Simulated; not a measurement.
# SiC/Be2C/HfN: a contact from a semiconductor to a metal, part 3 of 5

Is SiC/Be2C/HfN a contact for electrons or for holes? The semiconductor is SiC zinc blende(111), undoped, with its far face capped by hydrogen, and the metal is HfN rock salt(111), with Be2C fluorite(111) between them (whole trilayers). After relaxation the nearest pair at the metal is N–Be at 1.65 Å, along the normal. The common net has a side of 3.097 Å, which strains the semiconductor by +0.0 %, the layer between by +1.1 % and the metal by -3.3 %, against typed lattice constants near PBE's. The first steps treat the bulk crystals alone.

PBE DFT, plane waves, PAW files (the session's first sound run).

So far. Step 4 (Relaxing the interfaces): The largest force component on a free atom ends at 0.029 eV/Å. The work functions of the outer faces are 3.10 and 7.93 eV.

## Step 5: The contact's transmission, atomic planes in the barrier 6, gap between the electrodes 7.88 Å

This step: PBE DFT, plane waves, PAW files; ballistic transmission by layer matching between semi-infinite leads.

System of this step: SiC/Be2C/HfN. The cell holds 34 atoms: 9 C, 7 Si, 4 Be, 7 N, 6 Hf and 1 H. Its edges and angles: a = 3.097 Å, b = 3.097 Å, c = 54.802 Å, α = 90.0°, β = 90.0°, γ = 120.0°. Regions: left electrode, 14 atoms (7 C and 7 Si); barrier, 6 atoms (4 Be and 2 C); right electrode, 13 atoms (7 N and 6 Hf). Vacuum lies along c.

The semiconductor is one lead and the metal the other. The lead's open channels mark its band edges against the Fermi level.

input.yaml

```yaml
crystal:
  lattice:
    - [3.097, 0.0, 0.0]
    - [-1.5485, 2.6820806755, 0.0]
    - [0.0, 0.0, 54.8015228618]
  atoms:
    - { symbol: C, position: [0.66666667, 0.33333333, 0.1478061115] }
    - { symbol: Si, position: [0.0, 0.0, 0.1593406329] }
    - { symbol: C, position: [0.0, 0.0, 0.1939484868] }
    - { symbol: Si, position: [0.33333333, 0.66666667, 0.2054830081] }
    - { symbol: C, position: [0.33333333, 0.66666667, 0.240090862] }
    - { symbol: Si, position: [0.66666667, 0.33333333, 0.2516253833] }
    - { symbol: C, position: [0.66666667, 0.33333333, 0.2862332372] }
    - { symbol: Si, position: [0.0, 0.0, 0.2977677585] }
    - { symbol: C, position: [0.0, 0.0, 0.3323756124] }
    - { symbol: Si, position: [0.33333333, 0.66666667, 0.3439101338] }
    - { symbol: C, position: [0.33333333, 0.66666667, 0.3785179877] }
    - { symbol: Si, position: [0.66666667, 0.33333333, 0.390052509] }
    - { symbol: C, position: [0.66666667, 0.33333333, 0.4248131508] }
    - { symbol: Si, position: [0.0, 0.0, 0.436174939] }
    - { symbol: Be, position: [0.33333333, 0.66666667, 0.479550625] }
    - { symbol: C, position: [0.66666667, 0.33333333, 0.4895366172] }
    - { symbol: Be, position: [0.0, 0.0, 0.5006949468] }
    - { symbol: Be, position: [0.66666667, 0.33333333, 0.5251900383] }
    - { symbol: C, position: [0.0, 0.0, 0.5335698127] }
    - { symbol: Be, position: [0.33333333, 0.66666667, 0.5498244323] }
    - { symbol: "N", position: [0.33333333, 0.66666667, 0.5799510647] }
    - { symbol: Hf, position: [0.66666667, 0.33333333, 0.5997382391] }
    - { symbol: "N", position: [0.0, 0.0, 0.6245399467] }
    - { symbol: Hf, position: [0.33333333, 0.66666667, 0.6493125844] }
    - { symbol: "N", position: [0.66666667, 0.33333333, 0.674085222] }
    - { symbol: Hf, position: [0.0, 0.0, 0.6988578597] }
    - { symbol: "N", position: [0.33333333, 0.66666667, 0.7236304974] }
    - { symbol: Hf, position: [0.66666667, 0.33333333, 0.748403135] }
    - { symbol: "N", position: [0.0, 0.0, 0.7731757727] }
    - { symbol: Hf, position: [0.33333333, 0.66666667, 0.7979484104] }
    - { symbol: "N", position: [0.66666667, 0.33333333, 0.822721048] }
    - { symbol: Hf, position: [0.0, 0.0, 0.8474936857] }
    - { symbol: "N", position: [0.33333333, 0.66666667, 0.8722663234] }
    - { symbol: H, position: [0.66666667, 0.33333333, 0.1277336766] }
kpoints:
  mp_grid: { grid: [12, 12, 1] }
scf:
  occupations: { method: fermi_dirac, width: 0.1 }
  max_iter: 150
hamiltonian:
  xc: pbe
efield:
  axis: 3
  dipole_correction: true
output:
  transmission:
    kmesh: [18, 18]
    e_range: [-2.5, 2.5]
    de: 0.05
    leads: [[5, 7], [26, 28]]
  dos: { projected: true, e_range: [-6, 5], de: 0.05 }
  write_potential: true
  write_density: true
  volumetric_format: npy
  elf: true
```

Run with:

```sh
> dft run input.yaml --threads 4 --pin off --max-ram 10240MiB --backend cpu --events-out ev --progress --plain --runs-dir out
```

Numbers of over 12 decimals in the logs are rounded to 6 here.

Output:

```text
[...]
Crystal: 34 atoms, lattice volume = 455.204 Å³
Basis set: ecut = 420 eV, 8859 PW (Γ)
Bands: 166, of which v1, the nominal top of the filled ones, is band 132 counted from 1 (131 counted from 0)
Symmetry: 6 space group operations
[...]
k-points: 19 of 144 (time reversal used)
[...]
SCF iter   1: F=—  HF=-104132.310361 eV  |F-HF|=—  |Δ(HF+E_count)|=         —  Δρ=1.45e-2  dr2=7.00e1  ethr=1.77e-3  p=-0.228 e·Å  D=-9.08e-2 V/Å  ΔV_dip=4.98 eV  dr2_dipole=4.17e1  V_vac-E_F(+/−)=7.66/2.71 eV  ⟨swp⟩=7.4  Hψ=14661  notcnv=0  defer=165
[...]
SCF iter  23: F=-104131.832016 eV  HF=-104131.832016 eV  |F-HF|=2.11e-8  |Δ(HF+E_count)|=   6.89e-8  Δρ=2.72e-6  dr2=5.46e-8  ethr=3.79e-11  p=-0.222 e·Å  D=-8.82e-2 V/Å  ΔV_dip=4.83 eV  dr2_dipole=1.03e-9  V_vac-E_F(+/−)=8.18/3.35 eV  ⟨swp⟩=19.2  Hψ=17329  notcnv=0
WARN: efield: at this solve's end the planar-averaged density reaches 1.12e-5 e/Å³ inside the ramp window [0.9318, 0.0682] (bound 1e-5 e/Å³), and -1.27e-6 e/Å³ on another of its planes; the window's nearer edge stands 3.26 Å from this solve's nearest atom along the axis. Its work functions, free energy, forces, stress, dipole, levels and responses can be off, and this figure does not tell by how much. A short vacuum, a low `basis.ecutwfc` or `basis.ecutrho_ratio` and negative occupations (`scf.occupations.method`) can put density there. See the manual's quickstart, § The vacuum guard
SCF 1 converged in 23 iterations: F = -104131.832016 eV  dr2 = 5.46e-8
[...]
transmission: 161 of 1591 steps passed
transmission: 321 of 1591 steps passed
[...]
transmission: 1591 of 1591 steps passed
WARN: The output density's exchange-correlation potential varies sharply where the density is thin. Do not read a vacuum level from v_tot or v_xc, or from such a field of the output density. On a cell that repeats whose density bears no net charge and no dipole along the vacuum's axis use v_es (v_loc + v_h of the components); under efield.dipole_correction with no amplitude use v_es + v_field, which holds any externa [...]
SCF converged after 23 iterations
Free energy (F): -104131.832016 eV
[...]
Internal energy: -104131.596767 eV  (E = F + TS)
E sigma→0 (E₀):  -104131.714392 eV
Entropy (-TS):   -0.235249 eV (-6.919 meV/atom)
Fermi energy:    9.794726 eV
Dipole field:    D = -0.088162 V/Å  (p = -0.221782 e·Å, saw-weighted, corrected)
Work function:   Φ+ = 8.1823 eV   Φ− = 3.3509 eV
[...]
Vacuum region:   at the solve's end the planar-averaged density reaches 1.12e-5 e/Å³ inside the ramp window [0.9318, 0.0682] (bound 1e-5 e/Å³), and -1.27e-6 e/Å³ on another of its planes
[...]
--- Band table (eV; the first three rows and the last of 19) ---
  k-point 0: bands = [... 128 lower, 9.6329, 10.1233, 10.1699, 10.1699, 10.4675, 10.4675, 10.7974, 10.7974, ... 30 higher]
  k-point 1: bands = [... 128 lower, 9.6371, 9.9098, 9.9664, 10.2867, 10.3101, 10.3384, 10.5886, 11.0028, ... 30 higher]
  k-point 2: bands = [... 128 lower, 9.1692, 9.6204, 9.7444, 9.8550, 10.2144, 10.6670, 10.8390, 11.0578, ... 30 higher]
  k-point 18: bands = [... 128 lower, 8.9291, 8.9337, 9.8379, 10.8956, 10.9264, 10.9456, 11.2852, 11.4352, ... 30 higher]
--- Transmission ---
  basis      : 73 plane waves across, 43 finite elements along
  points     : 37, standing for a mesh of 18 x 18
  energies   : 101 from -2.500000 to 2.500000 eV about the Fermi level, 0.050000 eV apart; the leads are filled to 0.000000 eV, and channels, transmission and decay are at 0.000000 eV
  crystal 0  : C1Si1, at the sites [5, 7], period 2.5287 Å, over 17.70 Å; its Hamiltonian steps by up to 14.2 meV
    offset         : up to 0.0000 Å between an atom of the period and one for which it stands
    channels       : 0.000000e0 a spin
    conductance    : none, the energies end too early or step too widely for 300 K: set another output.transmission.e_range or a lower de, or, where they end at an eighth of basis.ecutwfc, a higher one
    slowest decay  : 0.1809 /Å at (0.5000, 0.0000)
  crystal 1  : N1Hf1, at the sites [26, 28], period 2.7152 Å, over 16.29 Å; its Hamiltonian steps by up to 83.1 meV: too much for a lead, lay more layers or, if its atoms are ordered, name the step of that order
[...]
channels       : 1.185185e0 a spin
[...]
slowest decay  : 0.4006 /Å at (0.3333, 0.3333)
  junction   : crystal 0 to crystal 1, 16.95 to 38.47 Å
    transmission   : 0.000000e0 a spin
[...]
```

Run time: 4.1 min. Hardware: 4 threads of Arm Neoverse V1, shared host; peak memory 2.8 GiB; 16 min of CPU time.

This step gave:

- free energy: -104131.8320 eV
- Fermi energy: 9.795 eV
- level to which the leads are filled: 0 eV from the Fermi level
- transmission at the Fermi level (a spin, zone mean): 0
- channels of the lower lead: 0
- channels of the upper lead: 1.185
- potential step in the lower lead: 14.2 meV
- potential step in the upper lead: 83.1 meV

One spin. Transmission, zone mean against energy, zero at the Fermi level:

```csv
energy (eV),"transmission, zone mean"
-2.50,0.0671
-2.40,0.0887
-2.35,0.0557
-2.30,0.0650
-2.15,0.0202
-2.05,0.0391
-2.00,0.0118
-1.80,0.00576
-1.65,0.00487
-1.45,0.00458
-1.30,0.00647
-1.10,0.00323
-0.95,0.00390
-0.80,0
-0.60,0
-0.45,0
-0.25,0
-0.10,0
0.00,0
0.10,0
0.25,0
0.45,0
0.60,3.2e-5
0.80,1.6e-4
0.95,2.3e-4
1.10,3.2e-4
1.30,5.2e-4
1.45,7.2e-4
1.65,0.00118
1.80,0.00162
2.00,0.00248
2.15,0.00443
2.35,0.00867
2.50,0.0108
```

One spin. Open channels, zone mean against energy, zero at the Fermi level:

```csv
energy (eV),lower lead,upper lead
-2.50,1.52,0.287
-2.35,1.47,0.324
-2.25,1.37,0.324
-2.10,1.32,0.417
-1.95,1.13,0.417
-1.80,0.935,0.528
-1.70,0.75,0.528
-1.55,0.620,0.620
-1.40,0.472,0.657
-1.30,0.435,0.694
-1.15,0.287,0.735
-1.00,0.157,0.864
-0.90,0.0648,0.957
-0.75,0,0.957
-0.60,0,1.07
-0.45,0,1.07
-0.35,0,1.07
-0.20,0,1.09
-0.05,0,1.16
0.00,0,1.19
0.05,0,1.22
0.20,0,1.30
0.35,0,1.44
0.45,0,1.52
0.60,0.00926,1.5
0.75,0.0648,1.56
0.90,0.0648,1.61
1.00,0.120,1.59
1.15,0.139,1.61
1.30,0.176,1.48
1.40,0.176,1.57
1.55,0.213,1.63
1.70,0.306,1.67
1.80,0.306,1.69
1.95,0.343,1.61
2.10,0.398,1.69
2.25,0.472,1.94
2.35,0.528,1.95
2.50,0.602,2.21
```

Projected DOS an atom over height of the atomic layer and energy from the Fermi level. Layers: H C Si C Si C Si C Si C Si C Si C Si Be C Be Be C Be N Hf N Hf N Hf N Hf N Hf N Hf N; projections on atoms miss part of the total, and the computed bands can run out at the top of the range; a column is the mean of 3 neighbouring layers, the last of those left over.

Ten even steps from '_' (0.00 states/eV) to '@' (2.72 states/eV), each cell a mean:
```
____......____..--::--__
......________..--::--__
____....______..::..::__
______________..--::::__
______________..::....__
______________........__
________________......__
________________....____
________________..______
________________..____..
________..______..__..@@
__________....________++
____________..______..==
__......______________::
..::..::....__--____..==
..::..::......::________
..::..::........________
..::..::....__::__..____
..::......____::......__
..........____--..::--__
..............====++--__
..........____..--==::__
```
Columns: height of the atomic layer (Å) from 7.94 to 47.8 (not evenly spaced); rows upwards: energy from the Fermi level (eV) from -6 to 5.

ELF in the ca plane at fractional y = 0.333, with atoms of C and Si and Be and Hf and N and H within 0.2 Å of it. It is the smooth field of the valence electrons, not physical close to the nuclei.

Ten even steps from '0' (0.00) to '9' (0.84), each cell a mean:
```
52136899964356763112324663133211268973111332
41037865886101331000039998212223697797322211
30037721686000121000059999301224794288432212
41137877885102432001138997212222598896322221
52236899864457763113323553243211258862111342
55433577533578985236774112575223213321322476
56532345322578996236886313786234311112432477
55434678643578885225763112575222214421322465
```
Columns run along c (16.0 Å, from fractional 0.44 to 0.74 of the cell), rows up along a (3.1 Å). Atoms in or near the plane, at fractional coordinates: C at (0.49, 0.67), Be at (0.53, 0.67), Hf at (0.60, 0.67), N at (0.67, 0.67).

Electrostatic potential energy in the ca plane at fractional y = 0.333, with atoms of C and Si and Be and Hf and N and H within 0.2 Å of it. With pseudopotentials it is smooth inside the atoms' cores, unlike the true potential.

Ten even steps from '0' (-43 eV) to '9' (13 eV), each cell a mean:
```
87889999998789987899999997534688988888778877
21489999961168842589999985222368998885115888
00289999950038720379999974232268999983004899
31589999972268853589999985222378988886226888
88889999998899988899999997544688887788888877
98888999999999999999999999888888876678888766
98778999988888999988899999988998875567887655
98888999999999999999999998877888876678888766
```
Columns run along c (16.0 Å, from fractional 0.42 to 0.71 of the cell; values clipped at the 3rd and 97th percentile), rows up along a (3.1 Å). Atoms in or near the plane, at fractional coordinates: C at (0.42, 0.67), C at (0.49, 0.67), Be at (0.53, 0.67), Hf at (0.60, 0.67), N at (0.67, 0.67).

Valence density in the ca plane at fractional y = 0.333, with atoms of C and Si and Be and Hf and N and H within 0.2 Å of it. It is the smooth field of the valence electrons, not physical close to the nuclei.

Values in e/Å³, 5 rows by 16 columns, each cell a mean:
```
0.0 0.0 0.0 0.0 0.0 0.0 0.1 0.6 1.0 0.2 0.2 0.2 0.2 0.4 0.4 0.9
0.0 0.0 0.0 0.0 0.0 0.0 0.3 1.6 1.5 0.2 0.1 0.1 0.1 0.2 0.4 1.5
0.0 0.0 0.0 0.0 0.0 0.0 0.1 0.6 1.0 0.2 0.2 0.2 0.2 0.4 0.4 0.9
0.0 0.0 0.0 0.0 0.0 0.0 0.0 0.1 0.4 0.2 0.5 0.5 0.2 0.5 0.2 0.3
0.0 0.0 0.0 0.0 0.0 0.0 0.0 0.1 0.4 0.2 0.5 0.5 0.2 0.5 0.2 0.2
```
Columns run along c (16.0 Å, from fractional 0.00 to 0.29 of the cell), rows up along a (3.1 Å). Atoms in or near the plane, at fractional coordinates: C at (0.15, 0.67), Si at (0.25, 0.67), C at (0.29, 0.67), H at (0.13, 0.67).

The semiconductor's channels close between -0.90 and +0.55 eV. In the worse lead the potential repeats within 83 meV, which the program flags as too much for a lead, so the metal lead, which has this step, is on the short side. At one or more of this run's solves the program warned of density in the dipole ramp over its bound, where dipole, forces and levels can be off.

(Continued in part 4 of 5.)

[Logs are printed without paths, hosts, clocks, repeated set-up lines and the standing remarks that a program may print on its own settings, such as how far it seeks lower states.]

[Hosts, paths, dates, database ids (printed as entryN), source tags and the programs' standing remarks are cut or masked in the printed files.]
